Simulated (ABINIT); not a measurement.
Computed results, one entry a study.

```xyz
4
Lattice="3.733 0.000 0.000 0.000 3.733 0.000 0.000 0.000 3.733" Properties=species:S:1:pos:R:3 pbc="T T T" subject="Si3Os (Pm-3m): zone-centre phonons" method="DFT LDA, scalar-relativistic, plane waves, PseudoDojo norm-conserving pseudopotentials" program="ABINIT 10.8.3" settings_of_one_run="cutoff 33 Ha, 8×8×8 k-mesh, nonlocal form spherical harmonics, methfessel-paxton occupations, smearing width 0.01 Ha, q point (0, 0, 0), tolvrs 1.00e-10" notes="The structure was built from a prototype and need not be the compound’s stable phase. Spin-orbit coupling is left out, which can matter for the heavy elements here. In a metal the frequencies hang on the k mesh and the smearing, most of all near Kohn anomalies." space_group_after_relaxation="Pm-3m" volume_per_atom="13.0 Å³" highest_optical_zone_centre_mode_no_lo_to_term="294.8 cm⁻¹" lowest_optical_zone_centre_mode="-137.4 cm⁻¹" imaginary_optical_modes_at_the_zone_centre_no_q_mesh_in_this_session="yes"
Os    0.000    0.000    0.000
Si    0.000    1.867    1.867
Si    1.867    0.000    1.867
Si    1.867    1.867    0.000
```

Measured cost of this study's runs, whether or not they are used above (ABINIT, LDA, Si3Os, 4 atoms), on shared hosts:

| run | k-mesh | cutoff | hardware | wall time |
| --- | --- | --- | --- | --- |
| single point | 6×6×6 | 33 Ha | 4 MPI ranks of Arm Neoverse V2 | 11 s |
| relax cell and atoms | 4×4×4 | 33 Ha | 4 MPI ranks of Arm Neoverse V2 | 57 s |
| relax cell and atoms | 8×8×8 | 41 Ha | 4 MPI ranks of Arm Neoverse V2 | 1.7 min |
| single point | 8×8×8 | 33 Ha | 4 MPI ranks of Arm Neoverse V2 | 23 s |
| zone-centre linear response | 8×8×8 | 33 Ha | 4 MPI ranks of Arm Neoverse V2 | 2.6 min |
| zone-centre analysis | 8×8×8 | 33 Ha | 1 thread of Arm Neoverse V2 | 0.52 s |

Each time is that of one step. Some steps read the files of earlier runs, which need not all be listed here.

[Host names and launcher messages were left out of these logs when they were recorded.]

[Logs are printed without paths, hosts, clocks, repeated set-up lines and the standing remarks that a program may print on its own settings, such as how far it seeks lower states.]

[Hosts, paths, dates, database ids (printed as entryN), source tags and the programs' standing remarks are cut or masked in the printed files.]
